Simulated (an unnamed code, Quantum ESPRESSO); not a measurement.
**ZnAgH3 (Pm-3m): zone-centre phonons**

Which modes does ZnAgH3 (Pm-3m) have at the zone centre?

Main program and level: Quantum ESPRESSO 8.0 development, patched; DFT LDA, scalar-relativistic, plane waves, PseudoDojo norm-conserving pseudopotentials.

The structure was built from a prototype and need not be the compound's stable phase.

## 1. Starting point

It takes space group Pm-3m (No. 221, cubic). Conventional cell: a = 4.152 Å, b = 4.152 Å, c = 4.152 Å, α = 90.00°, β = 90.00°, γ = 90.00°. Nearest to Ag lie 12 H at 2.94 Å. Nearest to Zn lie 6 H at 2.08 Å. Nearest to H lie 2 Zn at 2.08 Å. Farther neighbours are not listed.

## 2. A probe with smearing

A cheap run with smearing and empty bands tells whether the crystal has a gap, which decides between fixed occupations and smearing later on.

File probe.in:

```
 &control
    calculation='scf',
    prefix='x',
    outdir='./tmp',
    pseudo_dir='./pseudo',
    tprnfor=.true.,
    tstress=.true.,
    verbosity='high',
 /
 &system
    ibrav=0,
    nat=5,
    ntyp=3,
    ecutwfc=86.0,
    occupations='smearing',
    smearing='gaussian',
    degauss=0.01,
 /
 &electrons
    conv_thr=1.0d-07,
    mixing_beta=0.7,
    electron_maxstep=100,
 /
ATOMIC_SPECIES
 Ag    107.8682  Ag.upf
 Zn     65.3800  Zn.upf
 H       1.0080  H.upf
CELL_PARAMETERS angstrom
     4.151600000    0.000000000    0.000000000
     0.000000000    4.151600000    0.000000000
     0.000000000    0.000000000    4.151600000
ATOMIC_POSITIONS crystal
 Ag     0.000000000   0.000000000   0.000000000
 Zn     0.500000000   0.500000000   0.500000000
 H      0.500000000   0.500000000   0.000000000
 H      0.500000000   0.000000000   0.500000000
 H      0.000000000   0.500000000   0.500000000
K_POINTS automatic
 4 4 4 0 0 0
```

The run is started by

```console
$ OMP_NUM_THREADS=1 mpirun -n 4 pw.x -nk 4 -in probe.in > probe.out
```

The program printed:

```text
[banners, grids, parts of the stress and lines that vanish by symmetry left out]
Program PWSCF v.8.0dev
     WARNING: in Zn.upf r*V + 2Z of the local potential grows by 2.5E-04 Ry bohr beyond 6 bohr.
     This is noise, and it is removed from  9.08 to  12.95 bohr, as mend_local_tail asks.
[...]
kinetic-energy cutoff     =      86.0000  Ry
     charge density cutoff     =     344.0000  Ry
     scf convergence threshold =      1.0E-07
[...]
Exchange-correlation= SLA-PW-NOGX-NOGC
                           (   1   4   0   0   0   0   0)
[...]
48 Sym. Ops., with inversion, found
[...]
(     0          1          0      )
                  (     0          0          1      )
[...]
(  0.0000000  1.0000000  0.0000000 )
                  (  0.0000000  0.0000000  1.0000000 )
[...]
( -1.0000000  0.0000000  0.0000000 )
                  (  0.0000000  1.0000000  0.0000000 )
[...]
number of k points=    10  Gaussian smearing, width (Ry)=  0.0100
[...]
End of self-consistent calculation
[...]
the Fermi energy is     5.3902 ev
!    total energy              =    -730.93183972 Ry
[...]
convergence has been achieved in   8 iterations
[...]
atom    1 type  1   force =     0.00000000    0.00000000    0.00000000
     atom    2 type  2   force =     0.00000000    0.00000000    0.00000000
     atom    3 type  3   force =     0.00000000    0.00000000    0.00000000
     atom    4 type  3   force =     0.00000000    0.00000000    0.00000000
     atom    5 type  3   force =     0.00000000    0.00000000    0.00000000
[...]
Total force =     0.000000     Total SCF correction =     0.000000
[...]
total   stress  (Ry/bohr**3)                   (kbar)     P=     -146.88
[...]
XML data file, charge density, pseudopotentials, collected wavefunctions

   JOB DONE.
```

It took 6.5 s on 4 MPI ranks of Intel Xeon Platinum 8375C at 2.90GHz (Ice Lake), shared host.

Numbers from this step:

```
volume per atom   : 14.31 Å³
pressure          : -14.69 GPa
gap on the k-mesh : 0 eV
```

No gap opens on this mesh, so smearing is kept; the start stands at -15 GPa.

## 3. Relaxing the cell and atoms

The relaxation runs at a cutoff a fifth above that of the response, since stress converges more slowly with the basis than frequencies do. Forces and stress are brought to rest with tight thresholds.

File relax.in:

```
 &control
    calculation='vc-relax',
    prefix='x',
    outdir='./tmp',
    pseudo_dir='./pseudo',
    tprnfor=.true.,
    tstress=.true.,
    forc_conv_thr=2.0d-05,
    etot_conv_thr=1.0d-07,
    nstep=40,
 /
 &system
    ibrav=0,
    nat=5,
    ntyp=3,
    ecutwfc=103,
    occupations='smearing',
    smearing='mv',
    degauss=0.02,
 /
 &electrons
    conv_thr=1.0d-11,
    mixing_beta=0.7,
    electron_maxstep=100,
 /
 &ions
 /
 &cell
    press_conv_thr=0.2,
 /
ATOMIC_SPECIES
 Ag    107.8682  Ag.upf
 Zn     65.3800  Zn.upf
 H       1.0080  H.upf
CELL_PARAMETERS angstrom
     4.151600000    0.000000000    0.000000000
     0.000000000    4.151600000    0.000000000
     0.000000000    0.000000000    4.151600000
ATOMIC_POSITIONS crystal
 Ag     0.000000000   0.000000000   0.000000000
 Zn     0.500000000   0.500000000   0.500000000
 H      0.500000000   0.500000000   0.000000000
 H      0.500000000   0.000000000   0.500000000
 H      0.000000000   0.500000000   0.500000000
K_POINTS automatic
 8 8 8 0 0 0
```

The run is started by

```console
$ OMP_NUM_THREADS=1 mpirun -n 4 pw.x -nk 4 -in relax.in > relax.out
```

The program printed:

```text
[banners, grids, parts of the stress and lines that vanish by symmetry left out]
[banner, memory and clock lines left out]
Program PWSCF v.8.0dev

[...]
kinetic-energy cutoff     =     103.0000  Ry
     charge density cutoff     =     412.0000  Ry
     scf convergence threshold =      1.0E-11
[...]
energy convergence thresh.=      1.0E-07
     force convergence thresh. =      2.0E-05
     press convergence thresh. =      2.0E-01
     Exchange-correlation= SLA-PW-NOGX-NOGC
                           (   1   4   0   0   0   0   0)
[...]
48 Sym. Ops., with inversion, found
[...]
number of k points=    35  Marzari-Vanderbilt smearing, width (Ry)=  0.0200
[...]
End of self-consistent calculation
[...]
the Fermi energy is     5.2772 ev
!    total energy              =    -730.92859450 Ry
[...]
convergence has been achieved in  11 iterations
[...]
atom    1 type  1   force =     0.00000000    0.00000000    0.00000000
     atom    2 type  2   force =     0.00000000    0.00000000    0.00000000
     atom    3 type  3   force =     0.00000000    0.00000000    0.00000000
     atom    4 type  3   force =     0.00000000    0.00000000    0.00000000
     atom    5 type  3   force =     0.00000000    0.00000000    0.00000000
     Total force =     0.000000     Total SCF correction =     0.000000
[...]
total   stress  (Ry/bohr**3)                   (kbar)     P=     -145.58
[...]
number of bfgs steps    =   0
[...]
CELL_PARAMETERS (angstrom)
[...]
ATOMIC_POSITIONS (crystal)
Ag               0.0000000000        0.0000000000        0.0000000000
Zn               0.5000000000        0.5000000000        0.5000000000
H                0.5000000000        0.5000000000        0.0000000000
H                0.5000000000        0.0000000000        0.5000000000
[...]
New effective cutoffs (rho, wfc):  432.94  108.29
[...]
End of self-consistent calculation
[...]
the Fermi energy is     6.1403 ev
!    total energy              =    -730.96311716 Ry
[...]
convergence has been achieved in   7 iterations
[...]
atom    1 type  1   force =     0.00000000    0.00000000    0.00000000
     atom    2 type  2   force =     0.00000000    0.00000000    0.00000000
     atom    3 type  3   force =     0.00000000    0.00000000    0.00000000
     atom    4 type  3   force =     0.00000000    0.00000000    0.00000000
     atom    5 type  3   force =     0.00000000    0.00000000    0.00000000
     Total force =     0.000000     Total SCF correction =     0.000000
[...]
total   stress  (Ry/bohr**3)                   (kbar)     P=     -144.20
[...]
number of bfgs steps    =   1
[...]
WARNING: bfgs curvature condition failed, Theta= 0.849
[...]
CELL_PARAMETERS (angstrom)
[...]
ATOMIC_POSITIONS (crystal)
[...]
New effective cutoffs (rho, wfc):  467.87  117.02
[...]
End of self-consistent calculation
[...]
the Fermi energy is     7.6216 ev
!    total energy              =    -731.00973559 Ry
[...]
convergence has been achieved in   9 iterations
[...]
atom    1 type  1   force =     0.00000000    0.00000000    0.00000000
     atom    2 type  2   force =     0.00000000    0.00000000    0.00000000
     atom    3 type  3   force =     0.00000000    0.00000000    0.00000000
[...]
number of bfgs steps    =   4
[...]
New effective cutoffs (rho, wfc):  560.80  140.27
[...]
the Fermi energy is    11.8771 ev
!    total energy              =    -731.06667519 Ry
[...]
convergence has been achieved in  10 iterations
[...]
Total force =     0.000000     Total SCF correction =     0.000000
[...]
total   stress  (Ry/bohr**3)                   (kbar)     P=      -10.75
[...]
number of bfgs steps    =   5
[...]
New effective cutoffs (rho, wfc):  565.01  141.32
[...]
the Fermi energy is    12.0803 ev
!    total energy              =    -731.06681530 Ry
[...]
convergence has been achieved in   8 iterations
[...]
Total force =     0.000000     Total SCF correction =     0.000000
[...]
total   stress  (Ry/bohr**3)                   (kbar)     P=       -1.30
[...]
number of bfgs steps    =   6
[...]
New effective cutoffs (rho, wfc):  565.59  141.47
[...]
the Fermi energy is    12.1083 ev
!    total energy              =    -731.06681730 Ry
[...]
convergence has been achieved in   6 iterations
[...]
Total force =     0.000000     Total SCF correction =     0.000000
[...]
total   stress  (Ry/bohr**3)                   (kbar)     P=        0.03
[...]
number of bfgs steps    =   7
[...]
small trust_radius: resetting bfgs history
[...]
CELL_PARAMETERS (angstrom)
[...]
ATOMIC_POSITIONS (crystal)
[...]
New effective cutoffs (rho, wfc):  565.59  141.47
[...]
End of self-consistent calculation
[...]
the Fermi energy is    12.1080 ev
!    total energy              =    -731.06681730 Ry
[...]
convergence has been achieved in   4 iterations
[...]
atom    3 type  3   force =     0.00000000    0.00000000    0.00000000
     atom    4 type  3   force =     0.00000000    0.00000000    0.00000000
     atom    5 type  3   force =     0.00000000    0.00000000    0.00000000
     Total force =     0.000000     Total SCF correction =     0.000000
[...]
total   stress  (Ry/bohr**3)                   (kbar)     P=        0.02
[...]
bfgs converged in   9 scf cycles and   8 bfgs steps
[...]
End of BFGS Geometry Optimization
     Final enthalpy           =    -731.0668173020 Ry
     File ./tmp/x.bfgs deleted, as requested
[...]
CELL_PARAMETERS (angstrom)
[...]
ATOMIC_POSITIONS (crystal)
[...]
H                0.5000000000        0.0000000000        0.5000000000
H                0.0000000000        0.5000000000        0.5000000000
[...]
Final scf calculation at the relaxed structure.
[...]
kinetic-energy cutoff     =     103.0000  Ry
     charge density cutoff     =     412.0000  Ry
     scf convergence threshold =      1.0E-13
[...]
press convergence thresh. =      2.0E-01
     Exchange-correlation= SLA-PW-NOGX-NOGC
                           (   1   4   0   0   0   0   0)
[...]
48 Sym. Ops., with inversion, found
[...]
number of k points=    35  Marzari-Vanderbilt smearing, width (Ry)=  0.0200
[...]
End of self-consistent calculation
[...]
the Fermi energy is    12.1080 ev
!    total energy              =    -731.06676349 Ry
[...]
convergence has been achieved in  12 iterations
[...]
atom    1 type  1   force =     0.00000000    0.00000000    0.00000000
     atom    2 type  2   force =     0.00000000    0.00000000    0.00000000
     atom    3 type  3   force =     0.00000000    0.00000000    0.00000000
     atom    4 type  3   force =     0.00000000    0.00000000    0.00000000
     atom    5 type  3   force =     0.00000000    0.00000000    0.00000000
     Total force =     0.000000     Total SCF correction =     0.000000
[...]
total   stress  (Ry/bohr**3)                   (kbar)     P=       -0.02
[...]
XML data file, charge density, pseudopotentials, collected wavefunctions
```

Wall time 2.9 min (4 MPI ranks); 12 min of CPU time.

The steps of the relaxation:

```
step  energy less that of the first step (eV)  largest force (eV/Å)  pressure (GPa)  volume (Å³)
   1                                   0.0000                0.0000          -14.56        71.56
   2                                  -0.4697                0.0000          -14.42        66.38
   3                                  -1.1040                0.0000          -13.18        59.08
   4                                  -1.7675                0.0000           -7.00        49.18
   5                                  -1.8148                0.0000            7.31        41.37
   6                                  -1.8787                0.0000           -1.07        45.02
   7                                  -1.8806                0.0000           -0.13        44.52
   8                                  -1.8806                0.0000            0.00        44.45
   9                                  -1.8806                0.0000            0.00        44.45
  10                                  -1.8799                0.0000            0.00        44.45
```

```
     cell as run  before  after   change
           a (Å)   4.152  3.542  -14.7 %
           b (Å)   4.152  3.542  -14.7 %
           c (Å)   4.152  3.542  -14.7 %
volume (Å³/atom)   14.31   8.89  -37.9 %
```

The last row of the table of steps is pw.x's closing run on a basis chosen anew for the final cell, so its energy can jump.

This step gave:

| Item | Value |
| --- | --- |
| volume per atom | 8.890 Å³ |
| pressure | -0.002 GPa |

The volume changes by -37.9 % from the cell with which this run began.

## 4. Ground state

Perturbation theory inherits every error of the wavefunctions, so the threshold is set near the limit of the arithmetic. Smearing stays on, as the first look found no gap above 0.3 eV.

File scf.in:

```
 &control
    calculation='scf',
    prefix='x',
    outdir='./tmp',
    pseudo_dir='./pseudo',
    tprnfor=.true.,
    tstress=.true.,
 /
 &system
    ibrav=0,
    nat=5,
    ntyp=3,
    ecutwfc=86.0,
    occupations='smearing',
    smearing='mv',
    degauss=0.02,
 /
 &electrons
    conv_thr=1.0d-12,
    mixing_beta=0.7,
    electron_maxstep=100,
 /
ATOMIC_SPECIES
 Ag    107.8682  Ag.upf
 Zn     65.3800  Zn.upf
 H       1.0080  H.upf
CELL_PARAMETERS angstrom
     3.542407566    0.000000000    0.000000000
     0.000000000    3.542407566    0.000000000
     0.000000000    0.000000000    3.542407566
ATOMIC_POSITIONS crystal
 Ag     0.000000000   0.000000000   0.000000000
 Zn     0.500000000   0.500000000   0.500000000
 H      0.500000000   0.500000000   0.000000000
 H      0.500000000   0.000000000   0.500000000
 H      0.000000000   0.500000000   0.500000000
K_POINTS automatic
 8 8 8 0 0 0
```

The run is started by

```console
$ OMP_NUM_THREADS=1 mpirun -n 4 pw.x -nk 4 -in scf.in > scf.out
```

The program printed:

```text
[banners, grids, parts of the stress and lines that vanish by symmetry left out]
[banner, memory and clock lines left out]
Program PWSCF v.8.0dev

[...]
kinetic-energy cutoff     =      86.0000  Ry
     charge density cutoff     =     344.0000  Ry
     scf convergence threshold =      1.0E-12
[...]
Exchange-correlation= SLA-PW-NOGX-NOGC
                           (   1   4   0   0   0   0   0)
[...]
48 Sym. Ops., with inversion, found
[...]
number of k points=    35  Marzari-Vanderbilt smearing, width (Ry)=  0.0200
[...]
End of self-consistent calculation
[...]
the Fermi energy is    12.1080 ev
!    total energy              =    -731.06672541 Ry
[...]
convergence has been achieved in  12 iterations
[...]
atom    1 type  1   force =     0.00000000    0.00000000    0.00000000
     atom    2 type  2   force =     0.00000000    0.00000000    0.00000000
     atom    3 type  3   force =     0.00000000    0.00000000    0.00000000
     atom    4 type  3   force =     0.00000000    0.00000000    0.00000000
     atom    5 type  3   force =     0.00000000    0.00000000    0.00000000
     Total force =     0.000000     Total SCF correction =     0.000000
[...]
total   stress  (Ry/bohr**3)                   (kbar)     P=       -0.06
[...]
XML data file, charge density, pseudopotentials, collected wavefunctions
```

Elapsed: 13 s, on 4 MPI ranks.

Numbers from this step:

```yaml
pressure: -0.006000 GPa
```

The cell stands at -0.0060 GPa, close enough for phonons.

[end of part 1 of 3]

[Host names and launcher messages were left out of these logs when they were recorded.]

[Logs are printed without paths, hosts, clocks, repeated set-up lines and the standing remarks that a program may print on its own settings, such as how far it seeks lower states.]

[Hosts, paths, dates, database ids (printed as entryN), source tags and the programs' standing remarks are cut or masked in the printed files.]
